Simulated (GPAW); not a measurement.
# Screening of a field by 1T-MnI2 monolayer, part 2 of 2

Aim: the dipole that a field along the normal induces in 1T-MnI2 monolayer.

GPAW 26.7.0; GPAW, PAW setups; layer in a repeated cell with vacuum, relaxation of atoms and in-plane cell (the session's first sound run).

So far. Step 8 (Field on): The dipole is now 0.0443 e Å, against 7.0e-4 in the run without a field. Step 9 (In a field): The dipole is now 0.0885 e Å, against 7.0e-4 in the run without a field.

## (10) In a field

Level of this step: GPAW, PAW setups; slab in vacuum (GPAW).

run.py reads:

```python
import json
import numpy as np
from ase import Atoms
from gpaw import GPAW, PW
from gpaw.external import ConstantElectricField

slab = Atoms(
    ['I', 'Mn', 'I'],
    positions=[
        [2.08311, 1.20268, 9.00000],
        [-0.00000, 0.00000, 10.65107],
        [0.00000, 2.40536, 12.30215]],
    cell=[[4.1662, 0.0, 0.0], [-2.08311, 3.60804, 0.0], [0.0, 0.0, 21.3021]],
    pbc=[True, True, False],
    magmoms=[0.0, 4.0, 0.0])

slab.calc = GPAW(mode=PW(400), xc='PBE', kpts={'size': (9, 9, 1), 'gamma': True},
                 occupations={'name': 'fermi-dirac', 'width': 0.05}, nbands='160%',
                 convergence={'density': 1e-05}, maxiter=200,
                 poissonsolver={'dipolelayer': 'xy'},
                 external=ConstantElectricField(0.3, [0, 0, 1]),
                 symmetry={'tolerance': 1e-3}, txt='slab.txt')
result = {}
energy = slab.get_potential_energy()
fermi = slab.calc.get_fermi_level()
v = slab.calc.get_electrostatic_potential().mean((0, 1)) - fermi
n = slab.calc.get_pseudo_density().mean((0, 1))
L = slab.cell[2, 2]
z = np.arange(len(v)) * L / len(v)
low, high = slab.positions[:, 2].min(), slab.positions[:, 2].max()
below, above = np.interp([low - 6.8, high + 6.8], z, v)
slopes = [np.interp(x, z, np.gradient(v, z)) for x in (low - 6.8, high + 6.8)]
eps = np.array([[slab.calc.get_eigenvalues(k, s) for k in range(len(slab.calc.get_ibz_k_points()))]
                for s in range(slab.calc.get_number_of_spins())]) - fermi
top, bottom = eps[eps < 0].max(), eps[eps > 0].min()
dipole = slab.get_dipole_moment()[2]
print(f'energy {energy:.4f} eV, Fermi level {fermi:.4f} eV, dipole {dipole:.5f} e A')
print(f'potential 6.8 A off the faces, from the Fermi level: lower {below:.4f} eV, upper {above:.4f} eV')
print(f'slope of the potential there: lower {slopes[0]:.5f}, upper {slopes[1]:.5f} eV/A')
print(f'nearest levels on the mesh: {top:.4f} and {bottom:.4f} eV')
print('magnetic moment', round(slab.get_magnetic_moment(), 3))
result.update(energy=energy, fermi=fermi, dipole=dipole, below=below, above=above, slopes=slopes, edges=[top, bottom],
              z=z.tolist(), v=v.tolist(), n=n.tolist(), positions=slab.positions.tolist(),
              forces=slab.get_forces(apply_constraint=False).tolist(), moments=slab.get_magnetic_moments().tolist())
json.dump(result, open('result.json', 'w'))
```

Launch:

```
> OMP_NUM_THREADS=1 OPENBLAS_NUM_THREADS=1 python run.py
```

Output:

```text
energy -13.9473 eV, Fermi level -2.0194 eV, dipole 0.13286 e A
potential 6.8 A off the faces, from the Fermi level: lower 5.6908 eV, upper 4.0914 eV
slope of the potential there: lower -0.00005, upper 0.00003 eV/A
nearest levels on the mesh: -0.5877 and 0.6156 eV
magnetic moment 5.0
```

Wall time 4.6 min (1 thread of Arm Neoverse V2, shared host); peak memory 0.47 GiB.

The dipole is now 0.133 e Å, against 7.0e-4 in the run without a field.

## (11) The series

The members are put on one axis.

This step: induced dipole against applied field (GPAW 26.7.0).

Dipole along the normal against field:

| field (V/Å) | dipole along the normal (e·Å) |
| --- | --- |
| -0.200 | -0.0885 |
| -0.100 | -0.0443 |
| -0.050 | -0.0221 |
| 0.000 | 7.0e-4 |
| 0.050 | 0.0221 |
| 0.100 | 0.0443 |
| 0.200 | 0.0885 |
| 0.300 | 0.133 |

## (12) A changed run

One more run, with changed settings.

This step: GPAW, PAW setups; slab in vacuum (GPAW 26.7.0).

Changes to run.py since step 10:

```diff
@@ -4,3 +4,2 @@
 from gpaw import GPAW, PW
-from gpaw.external import ConstantElectricField
 
@@ -16,7 +15,6 @@
 
-slab.calc = GPAW(mode=PW(400), xc='PBE', kpts={'size': (9, 9, 1), 'gamma': True},
+slab.calc = GPAW(mode=PW(400), xc='PBE', kpts={'size': (1, 1, 1), 'gamma': True},
                  occupations={'name': 'fermi-dirac', 'width': 0.05}, nbands='160%',
-                 convergence={'density': 1e-05}, maxiter=200,
+                 convergence={'density': 1e-05}, maxiter=75,
                  poissonsolver={'dipolelayer': 'xy'},
-                 external=ConstantElectricField(0.3, [0, 0, 1]),
                  symmetry={'tolerance': 1e-3}, txt='slab.txt')
```

Output:

```text
energy -6.5718 eV, Fermi level -1.8892 eV, dipole 0.00070 e A
potential 6.8 A off the faces, from the Fermi level: lower 4.8893 eV, upper 4.8824 eV
slope of the potential there: lower -0.00003, upper 0.00003 eV/A
nearest levels on the mesh: -0.5737 and 0.5838 eV
magnetic moment 5.0
```

The job ended after 6.7 s (1 thread; peak memory 0.22 GiB).

The run finished. A setting was moved off its sound value on purpose, so it serves as a test and not as the result.

The fault put into the input: one k-point (kpts = [1, 1]).

Side by side:

| quantity | this run | sound run | difference |
| --- | --- | --- | --- |
| upper work function (eV) | 4.8824 | 4.8823 | 5.3e-5 |
| lower work function (eV) | 4.8893 | 4.8893 | 2.7e-5 |
| upper ionisation energy (eV) | 5.4561 | 5.4711 | -0.0150 |
| sum of the site moments (μB) | 4.3733 | 4.4370 | -0.0637 |

## (13) What came out

| Property | Result |
| --- | --- |
| work function, upper and lower face (Fermi level placed in the gap by the smearing) | 4.882 and 4.889 eV |
| ionisation energy from the upper face (highest filled level on the mesh) | 5.47 eV |
| electron affinity from the upper face (lowest empty Kohn-Sham level on the mesh) | 4.27 eV |
| dipole along the normal | 7.0e-4 e Å |
| induced dipole per field | 0.443 e Å per V/Å |
| out-of-plane polarisability per area, α/(ε0 A) | 5.33 Å |

In words: The field induces 0.443 e Å per V/Å, a polarisable thickness α/(ε0 A) of 5.33 Å beside 3.30 Å between the outermost nuclei. A perfect conductor would give the distance between its two image planes; a dielectric of thickness t gives t(1 - 1/ε). The levels nearest the Fermi level on the mesh lie 1.21 eV apart, so the slab is gapped there: the smearing puts the Fermi level inside the gap, and from either face the ionisation energy is the work function plus 0.59 eV. Both are Kohn-Sham levels on the mesh, and semilocal gaps are too small, so the affinity tends to come out too large and the ionisation energy too small. The induced dipole is linear in the field over this range. The starting lattice was a guess from atomic radii; the relaxation moved it by 10 %. With elements this heavy, spin-orbit coupling can move band edges by tenths of an eV. The small printed dipole stands for a step of -8.5 meV from the lower to the upper face, and the probes find -7.0 meV; values this small are near the numerical noise of both. One magnetic start was tried; another order may lie lower. The layer's cell and atoms come from the relaxation; spin-orbit coupling and temperature are left out.

[Logs are printed without paths, hosts, clocks, repeated set-up lines and the standing remarks that a program may print on its own settings, such as how far it seeks lower states.]

[Hosts, paths, dates, database ids (printed as entryN), source tags and the programs' standing remarks are cut or masked in the printed files.]
